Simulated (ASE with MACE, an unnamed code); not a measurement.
# Site preference of P in place of Si in Σ25 (430)[001] symmetric tilt boundary in Si with 11 % P, 2 of 8 solute atoms at the boundaries (76 atoms)

Aim: make P in place of Si at several sites of Σ25 (430)[001] symmetric tilt boundary in Si with 11 % P, 2 of 8 solute atoms at the boundaries (76 atoms), relax each, and compare their energies.

Method: Kohn-Sham DFT, PBE, PAW (set soft_2), plane waves, in the unnamed code.

## (1) Set-up

The cell holds 76 atoms: 68 Si and 8 P. Cell: a = 5.458 Å, b = 13.914 Å, c = 21.276 Å, α = 90.0°, β = 90.0°, γ = 101.3°. It derives from Si and P. Two grains of Si, mirror images, two boundaries a cell, the joint chosen and relaxed with the MACE-MP-0b2 potential; the cell scaled by Vegard's rule for 8 P among 76 atoms, 2 of them put at random on the 25 sites nearest the other grain and the rest on the 25 sites farthest from it; atoms relaxed with that potential at fixed cell. Lattice constants are starting values near those of PBE. Regions: lower grain, 41 atoms (36 Si and 5 P); upper grain, 35 atoms (32 Si and 3 P).

Limits known from the start: The cell is under 6 Å thick along one periodic direction, so every atom has periodic images of itself close by, which move with it and show among its neighbours and in g(r).

## (2) Single point at the start

The forces at the start show how far the geometry lies from a minimum of this functional.

input.yaml

```yaml
crystal:
  lattice:
    - [5.45752, 0.0, 0.0]
    - [-2.72876, 13.64379, 0.0]
    - [0.0, 0.0, 21.27566]
  atoms:
    - { symbol: Si, position: [0.75678, 0.45758, 0.99879] }
    - { symbol: Si, position: [0.72572, 0.02525, 0.05413] }
    - { symbol: Si, position: [0.57501, 0.16884, 0.9988] }
    - { symbol: Si, position: [0.90977, 0.30927, 9.0e-05] }
    - { symbol: Si, position: [0.43041, 0.88057, 0.05743] }
    - { symbol: Si, position: [0.48142, 0.4619, 0.08386] }
    - { symbol: Si, position: [0.29441, 0.5983, 0.06439] }
    - { symbol: Si, position: [0.60903, 0.74097, 0.06093] }
    - { symbol: Si, position: [0.16612, 0.3194, 0.09152] }
    - { symbol: Si, position: [0.17879, 0.89972, 0.14062] }
    - { symbol: Si, position: [0.04043, 0.04642, 0.12816] }
    - { symbol: Si, position: [0.35593, 0.1805, 0.09901] }
    - { symbol: Si, position: [0.87608, 0.7578, 0.14831] }
    - { symbol: Si, position: [0.92215, 0.33944, 0.18184] }
    - { symbol: Si, position: [0.73522, 0.47786, 0.1729] }
    - { symbol: Si, position: [0.05254, 0.61786, 0.15752] }
    - { symbol: P, position: [0.60397, 0.19693, 0.19342] }
    - { symbol: P, position: [0.63084, 0.77859, 0.23752] }
    - { symbol: P, position: [0.45997, 0.91941, 0.22701] }
    - { symbol: Si, position: [0.78723, 0.06107, 0.21624] }
    - { symbol: Si, position: [0.30884, 0.63851, 0.24859] }
    - { symbol: Si, position: [0.36732, 0.21935, 0.28441] }
    - { symbol: Si, position: [0.18171, 0.35789, 0.27137] }
    - { symbol: Si, position: [0.50025, 0.5018, 0.2625] }
    - { symbol: Si, position: [0.05016, 0.08097, 0.30589] }
    - { symbol: P, position: [0.07507, 0.66303, 0.3394] }
    - { symbol: Si, position: [0.89654, 0.80167, 0.32618] }
    - { symbol: Si, position: [0.22822, 0.93942, 0.31848] }
    - { symbol: Si, position: [0.75729, 0.52122, 0.35285] }
    - { symbol: Si, position: [0.8206, 0.10291, 0.39931] }
    - { symbol: Si, position: [0.63734, 0.23728, 0.37229] }
    - { symbol: Si, position: [0.93304, 0.38195, 0.35942] }
    - { symbol: Si, position: [0.49445, 0.96206, 0.40869] }
    - { symbol: Si, position: [0.51447, 0.5394, 0.44168] }
    - { symbol: Si, position: [0.32333, 0.67972, 0.4369] }
    - { symbol: Si, position: [0.65353, 0.81546, 0.41576] }
    - { symbol: Si, position: [0.19487, 0.39885, 0.4445] }
    - { symbol: Si, position: [0.2473, 0.97124, 0.49981] }
    - { symbol: P, position: [0.04678, 0.11242, 0.50108] }
    - { symbol: Si, position: [0.33635, 0.25159, 0.44689] }
    - { symbol: Si, position: [0.94197, 0.8246, 0.49932] }
    - { symbol: Si, position: [0.71531, 0.02874, 0.9474] }
    - { symbol: Si, position: [0.43112, 0.87938, 0.9457] }
    - { symbol: Si, position: [0.47962, 0.46321, 0.91568] }
    - { symbol: Si, position: [0.29805, 0.60217, 0.93601] }
    - { symbol: Si, position: [0.62608, 0.74251, 0.94442] }
    - { symbol: P, position: [0.16219, 0.31873, 0.90792] }
    - { symbol: Si, position: [0.18978, 0.90268, 0.86056] }
    - { symbol: Si, position: [0.02736, 0.04549, 0.87357] }
    - { symbol: Si, position: [0.35112, 0.17849, 0.89849] }
    - { symbol: P, position: [0.883, 0.75853, 0.85243] }
    - { symbol: Si, position: [0.92554, 0.34138, 0.81602] }
    - { symbol: Si, position: [0.74073, 0.48154, 0.82666] }
    - { symbol: Si, position: [0.0631, 0.61894, 0.84164] }
    - { symbol: Si, position: [0.60359, 0.20051, 0.80559] }
    - { symbol: Si, position: [0.64543, 0.77937, 0.76127] }
    - { symbol: Si, position: [0.46704, 0.91989, 0.77314] }
    - { symbol: Si, position: [0.78459, 0.06264, 0.78367] }
    - { symbol: Si, position: [0.32098, 0.64023, 0.74973] }
    - { symbol: P, position: [0.36555, 0.21844, 0.71479] }
    - { symbol: Si, position: [0.18729, 0.36117, 0.72717] }
    - { symbol: Si, position: [0.50578, 0.50096, 0.73622] }
    - { symbol: Si, position: [0.04783, 0.07817, 0.69431] }
    - { symbol: Si, position: [0.08534, 0.66079, 0.65817] }
    - { symbol: Si, position: [0.90904, 0.80002, 0.67323] }
    - { symbol: Si, position: [0.2334, 0.93967, 0.68259] }
    - { symbol: Si, position: [0.76506, 0.5223, 0.64676] }
    - { symbol: Si, position: [0.81527, 0.1003, 0.6022] }
    - { symbol: Si, position: [0.63105, 0.23577, 0.62692] }
    - { symbol: Si, position: [0.92681, 0.37956, 0.64092] }
    - { symbol: Si, position: [0.48988, 0.95927, 0.59179] }
    - { symbol: Si, position: [0.51649, 0.53604, 0.55768] }
    - { symbol: Si, position: [0.34545, 0.67855, 0.56665] }
    - { symbol: Si, position: [0.66335, 0.81661, 0.58444] }
    - { symbol: Si, position: [0.1886, 0.3986, 0.55494] }
    - { symbol: Si, position: [0.32791, 0.25031, 0.55427] }
kpoints:
  mp_grid: { grid: [2, 1, 1] }
hamiltonian:
  xc: pbe
scf:
  occupations: { method: fermi_dirac, width: 0.025 }
output:
  forces: true
```

Launch:

```console
$ dft run input.yaml --threads 6 --pin off --max-ram 102400MiB --backend cuda --events-out ev --progress --plain --runs-dir out
```

Numbers of over 12 decimals in the logs are rounded to 6 here.

What it wrote:

```text
[...]
Pseudopotentials: kind: paw
Pseudopotential: Si, paw, valence charge 4, recommended cutoff 420 eV (normal), Si.paw
Pseudopotential: P, paw, valence charge 5, recommended cutoff 420 eV (normal), P.paw
[... 5 lines on functional and potentials left out ...]
device memory: the entry about to start is reckoned to put 7.6 GiB on a device that reports 78.5 GiB free
GPU FFT provider: cuFFT
GPU libraries: cuBLAS 13.8.2, cuFFT 12.4.0, cuSOLVER 12.3.4
Crystal: 76 atoms, lattice volume = 1584.212 Å³
Basis set: ecut = 420 eV, 30939 PW (Γ), exchange–correlation on 80×192×288 points (8 copies of the dense FFT grid, shifted against one another)
Bands: 232, of which v1, the nominal top of the filled ones, is band 156 counted from 1 (155 counted from 0)
Symmetry: 1 space group operations
Space group: P1 (ITA 1), of the structure as read, at distance tolerance 1.2e-4 Å
k-points: 2
[... 5 lines on functional and potentials left out ...]
Initial density: superposition of atomic densities (neutral atoms: chi_scale 0, normalization atom), corrected by the library's trained network
Initial wavefunctions: pseudopotential atomic-orbital guess
GPU buffer pool allocated for 552960 grid points (all kernels)
GPU transforms: local potential and band sums: pruned to the plane-wave sphere, on 40×96×144
[...]
SCF iter   1: F=—  HF=-49267.890691 eV  |F-HF|=—  |Δ(HF+E_count)|=         —  Δρ=4.40e-3  dr2=2.19e0  ethr=1.77e-3  ⟨swp⟩=8.0  Hψ=2534  notcnv=0  defer=58
preconditioner: auto → Kerker (q_TF=auto, 2.081 Å⁻¹)  [metal: Δε(μ)=0.012 eV  Ē_g=7.747 eV  σ=0.025 eV  W_gap=0.12  n_scr=246 (ndim 8)  ℏωp=16.5 eV  f_vac=0.000  D(μ)=34.52/eV (n_scr^D=200)]
[...]
SCF iter  10: F=—  HF=-49267.709775 eV  |F-HF|=—  |Δ(HF+E_count)|=   2.17e-7  Δρ=2.52e-6  dr2=1.03e-6  ethr=1.01e-9  ⟨swp⟩=3.0  Hψ=665  notcnv=0  defer=118
SCF iter  11: F=-49267.709775 eV  HF=-49267.709775 eV  |F-HF|=3.25e-8  |Δ(HF+E_count)|=   4.69e-8  Δρ=9.50e-7  dr2=7.61e-8  ethr=3.21e-11  ⟨swp⟩=4.0  Hψ=1420  notcnv=0
SCF 1 converged in 11 iterations: F = -49267.709775 eV  dr2 = 7.61e-8
[...]
SCF converged after 11 iterations
Free energy (F): -49267.709775 eV
Harris-Foulkes:  -49267.709775 eV  (|F-HF|=3.25e-8)
Internal energy: -49267.638307 eV  (E = F + TS)
E sigma→0 (E₀):  -49267.674041 eV
Entropy (-TS):   -0.071469 eV (-0.940 meV/atom)
Fermi energy:    6.528278 eV
--- Per-component energies (eV) ---
[...]
Σ components = -49267.709775   (vs F -49267.709775, Δ=0.00e0)
--- Forces (eV/Å), atoms counted from 1 ---
  atom   1  Si     0.15796126     0.16376035    -0.05372707
  atom   2  Si     0.34915579     0.28701231     0.48968431
  atom   3  Si     0.23565998    -0.34870796    -0.17411000
  atom   4  Si    -0.11703183     0.12206023    -0.22698130
[...]
atom  76  Si     0.29679805    -0.06568470     0.07546038
  max |Σ_I F_I| component: 3.71e-5 eV/Å
```

The job ended after 3.3 s (1 × NVIDIA H100 80GB HBM3 with 6 threads of AMD EPYC 7R13 (Zen 3), shared host; peak memory 1.2 GiB).

That memory is the host's; the program planned 7.6 GiB on the GPU.

The r.m.s. force at the start is 0.22 eV/Å.

## (3) Relaxation

With the cell held, the atoms are moved downhill towards a nearby minimum.

input.yaml

```yaml
crystal:
  lattice:
    - [5.45752, 0.0, 0.0]
    - [-2.72876, 13.64379, 0.0]
    - [0.0, 0.0, 21.27566]
  atoms:
    [... the 76 atom lines of step 2 ...]
kpoints:
  mp_grid: { grid: [2, 1, 1] }
hamiltonian:
  xc: pbe
scf:
  occupations: { method: fermi_dirac, width: 0.025 }
output:
  forces: true
relax:
  f_tol: 0.05
  max_steps: 150
```

What it wrote:

```text
[...]
GPU FFT provider: cuFFT
GPU libraries: cuBLAS 13.8.2, cuFFT 12.4.0, cuSOLVER 12.3.4
Crystal: 76 atoms, lattice volume = 1584.212 Å³
Basis set: ecut = 420 eV, 30939 PW (Γ), exchange–correlation on 80×192×288 points (8 copies of the dense FFT grid, shifted against one another)
Bands: 232, of which v1, the nominal top of the filled ones, is band 156 counted from 1 (155 counted from 0)
Symmetry: 1 space group operations
[...]
k-points: 2
[...]
GPU buffer pool allocated for 552960 grid points (all kernels)
[...]
SCF iter   1: F=—  HF=-49267.890692 eV  |F-HF|=—  |Δ(HF+E_count)|=         —  Δρ=4.40e-3  dr2=2.19e0  ethr=1.77e-3  ⟨swp⟩=8.0  Hψ=2534  notcnv=0  defer=58
[...]
SCF iter   8: F=-49267.709758 eV  HF=-49267.709774 eV  |F-HF|=1.52e-5  |Δ(HF+E_count)|=   6.96e-6  Δρ=1.09e-5  dr2=2.03e-5  ethr=2.00e-8  ⟨swp⟩=4.5  Hψ=1283  notcnv=0
SCF 1 converged in 8 iterations: F = -49267.709758 eV  dr2 = 2.03e-5
[...]
relax step   1: F+E_penalty+E_count = -49267.70975849 eV  Δ(F+E_penalty+E_count) = +0.000e0 eV  max|allowed force component| = 6.478e-1 eV/Å  Δτ_max = 0.0000 Å  (8 SCF iters, dr2 threshold 6.25e-5 eV, accepted)
[... from here on, the SCF cycles and remarks between the steps are left out ...]
relax step   2: F+E_penalty+E_count = -49268.58760057 eV  Δ(F+E_penalty+E_count) = -8.778e-1 eV  max|allowed force component| = 5.540e-1 eV/Å  Δτ_max = 0.1861 Å  (7 SCF iters, dr2 threshold 2.62e-5 eV, accepted)
relax step   3: F+E_penalty+E_count = -49268.80749893 eV  Δ(F+E_penalty+E_count) = -2.199e-1 eV  max|allowed force component| = 4.860e-1 eV/Å  Δτ_max = 0.1309 Å  (6 SCF iters, dr2 threshold 1.92e-5 eV, accepted)
relax step   4: F+E_penalty+E_count = -49268.97069159 eV  Δ(F+E_penalty+E_count) = -1.632e-1 eV  max|allowed force component| = 3.472e-1 eV/Å  Δτ_max = 0.1207 Å  (6 SCF iters, dr2 threshold 1.00e-4 eV, accepted)
relax step   5: F+E_penalty+E_count = -49269.15783588 eV  Δ(F+E_penalty+E_count) = -1.871e-1 eV  max|allowed force component| = 5.830e-1 eV/Å  Δτ_max = 0.1930 Å  (6 SCF iters, dr2 threshold 6.15e-5 eV, accepted)
relax step   6: F+E_penalty+E_count = -49269.44747969 eV  Δ(F+E_penalty+E_count) = -2.896e-1 eV  max|allowed force component| = 3.598e-1 eV/Å  Δτ_max = 0.2000 Å  (7 SCF iters, dr2 threshold 1.00e-4 eV, accepted)
relax step   7: F+E_penalty+E_count = -49269.70712578 eV  Δ(F+E_penalty+E_count) = -2.596e-1 eV  max|allowed force component| = 4.424e-1 eV/Å  Δτ_max = 0.1908 Å  (7 SCF iters, dr2 threshold 4.93e-5 eV, accepted)
relax step   8: F+E_penalty+E_count = -49269.81112557 eV  Δ(F+E_penalty+E_count) = -1.040e-1 eV  max|allowed force component| = 2.112e-1 eV/Å  Δτ_max = 0.2000 Å  (6 SCF iters, dr2 threshold 7.46e-5 eV, accepted)
relax step   9: F+E_penalty+E_count = -49269.85544642 eV  Δ(F+E_penalty+E_count) = -4.432e-2 eV  max|allowed force component| = 1.983e-1 eV/Å  Δτ_max = 0.0982 Å  (6 SCF iters, dr2 threshold 1.02e-5 eV, accepted)
relax step  10: F+E_penalty+E_count = -49269.83259084 eV  Δ(F+E_penalty+E_count) = +2.286e-2 eV  max|allowed force component| = 2.349e-1 eV/Å  Δτ_max = 0.0927 Å  (6 SCF iters, dr2 threshold 8.97e-6 eV, rejected (line search))
relax step  11: F+E_penalty+E_count = -49269.88239156 eV  Δ(F+E_penalty+E_count) = -2.695e-2 eV  max|allowed force component| = 5.133e-2 eV/Å  Δτ_max = 0.0402 Å  (8 SCF iters, accepted)
relax step  12: F+E_penalty+E_count = -49269.85654681 eV  Δ(F+E_penalty+E_count) = +2.584e-2 eV  max|allowed force component| = 4.239e-1 eV/Å  Δτ_max = 0.1000 Å  (9 SCF iters, rejected (line search))
relax step  13: F+E_penalty+E_count = -49269.89446480 eV  Δ(F+E_penalty+E_count) = -1.207e-2 eV  max|allowed force component| = 5.494e-2 eV/Å  Δτ_max = 0.0487 Å  (8 SCF iters, accepted)
relax step  14: F+E_penalty+E_count = -49269.90750391 eV  Δ(F+E_penalty+E_count) = -1.304e-2 eV  max|allowed force component| = 8.071e-2 eV/Å  Δτ_max = 0.0487 Å  (8 SCF iters, accepted)
relax step  15: F+E_penalty+E_count = -49269.93300135 eV  Δ(F+E_penalty+E_count) = -2.550e-2 eV  max|allowed force component| = 1.884e-1 eV/Å  Δτ_max = 0.0726 Å  (6 SCF iters, dr2 threshold 6.51e-6 eV, accepted)
relax step  16: F+E_penalty+E_count = -49269.98361091 eV  Δ(F+E_penalty+E_count) = -5.061e-2 eV  max|allowed force component| = 4.492e-1 eV/Å  Δτ_max = 0.1096 Å  (6 SCF iters, dr2 threshold 3.55e-5 eV, accepted)
relax step  17: F+E_penalty+E_count = -49270.11991179 eV  Δ(F+E_penalty+E_count) = -1.363e-1 eV  max|allowed force component| = 4.073e-1 eV/Å  Δτ_max = 0.1651 Å  (6 SCF iters, dr2 threshold 1.00e-4 eV, accepted)
relax step  18: F+E_penalty+E_count = -49270.20972198 eV  Δ(F+E_penalty+E_count) = -8.981e-2 eV  max|allowed force component| = 4.388e-1 eV/Å  Δτ_max = 0.1968 Å  (6 SCF iters, dr2 threshold 1.00e-4 eV, accepted)
relax step  19: F+E_penalty+E_count = -49270.20580028 eV  Δ(F+E_penalty+E_count) = +3.922e-3 eV  max|allowed force component| = 5.860e-1 eV/Å  Δτ_max = 0.1954 Å  (6 SCF iters, dr2 threshold 1.00e-4 eV, rejected (line search))
relax step  20: F+E_penalty+E_count = -49270.35465062 eV  Δ(F+E_penalty+E_count) = -1.449e-1 eV  max|allowed force component| = 3.498e-1 eV/Å  Δτ_max = 0.0934 Å  (8 SCF iters, accepted)
relax step  21: F+E_penalty+E_count = -49270.41922769 eV  Δ(F+E_penalty+E_count) = -6.458e-2 eV  max|allowed force component| = 3.169e-1 eV/Å  Δτ_max = 0.0974 Å  (6 SCF iters, dr2 threshold 7.77e-5 eV, accepted)
relax step  22: F+E_penalty+E_count = -49270.48995782 eV  Δ(F+E_penalty+E_count) = -7.073e-2 eV  max|allowed force component| = 1.751e-1 eV/Å  Δτ_max = 0.1463 Å  (6 SCF iters, dr2 threshold 6.38e-5 eV, accepted)
relax step  23: F+E_penalty+E_count = -49270.54911107 eV  Δ(F+E_penalty+E_count) = -5.915e-2 eV  max|allowed force component| = 1.423e-1 eV/Å  Δτ_max = 0.1936 Å  (6 SCF iters, dr2 threshold 9.35e-6 eV, accepted)
relax step  24: F+E_penalty+E_count = -49270.48862488 eV  Δ(F+E_penalty+E_count) = +6.049e-2 eV  max|allowed force component| = 3.014e-1 eV/Å  Δτ_max = 0.2000 Å  (6 SCF iters, dr2 threshold 6.18e-6 eV, rejected (line search))
relax step  25: F+E_penalty+E_count = -49270.56691202 eV  Δ(F+E_penalty+E_count) = -1.780e-2 eV  max|allowed force component| = 3.879e-2 eV/Å  Δτ_max = 0.0965 Å  (8 SCF iters, accepted)
SCF converged after 8 iterations
Free energy (F): -49270.566912 eV
[...]
Internal energy: -49270.548380 eV  (E = F + TS)
E sigma→0 (E₀):  -49270.557646 eV
Entropy (-TS):   -0.018532 eV (-0.244 meV/atom)
Fermi energy:    6.507999 eV
[...]
--- Forces (eV/Å), atoms counted from 1 ---
  atom   1  Si    -0.00200455     0.00565460    -0.01648329
  atom   2  Si     0.02087089    -0.00677528    -0.02987710
  atom   3  Si    -0.02692021     0.00396585    -0.01143924
  atom   4  Si     0.00555675    -0.01687195     0.01040103
  atom   5  Si    -0.01083363     0.01512136     0.00173086
  atom   6  Si     0.00271492    -0.01236401     0.00602131
  atom   7  Si    -0.01263417    -0.00630926    -0.00349668
  atom   8  Si     0.00652380     0.00013125     0.00173730
  atom   9  Si    -0.00660891     0.01124437     0.00914019
  atom  10  Si    -0.00596875    -0.02045624     0.00348796
  atom  11  Si    -0.00404073    -0.00025138    -0.01622773
  atom  12  Si    -0.00639262     0.00087891    -0.02779597
  atom  13  Si     0.00301554     0.00180590     0.00383146
  atom  14  Si     0.01123724     0.01963117    -0.00631799
[...]
atom  75  Si    -0.00002398    -0.00345736    -0.00257084
  atom  76  Si    -0.00841237    -0.01715588    -0.01077603
  max |Σ_I F_I| component: 1.89e-5 eV/Å
--- Relaxed structure (25 steps of the walk, 21 accepted, 0 SCFs on fresh bases) ---
  F+E_penalty+E_count = -49270.56691202 eV   max|allowed force component| = 3.879e-2 eV/Å
  atoms:
    - { symbol: Si, position: [0.764092, 0.472222, 0.987852] }
    - { symbol: Si, position: [0.720519, 0.047073, 0.041620] }
    - { symbol: Si, position: [0.571792, 0.187459, 1.012652] }
    - { symbol: Si, position: [0.905891, 0.323718, -0.0032276] }
[...]
- { symbol: Si, position: [0.331685, 0.226188, 0.539111] }
```

It took 36 s on 1 × NVIDIA H100 80GB HBM3 with 6 threads; peak memory 1.3 GiB; 73 s of CPU time.

That memory is the host's; the program planned 7.6 GiB on the GPU.

The relaxation converged after 25 steps, 2.86 eV below its start, with a largest force component of 0.039 eV/Å.

(Part 1 of 3 ends here.)

[Logs are printed without paths, hosts, clocks, repeated set-up lines and the standing remarks that a program may print on its own settings, such as how far it seeks lower states.]

[Hosts, paths, dates, database ids (printed as entryN), source tags and the programs' standing remarks are cut or masked in the printed files.]
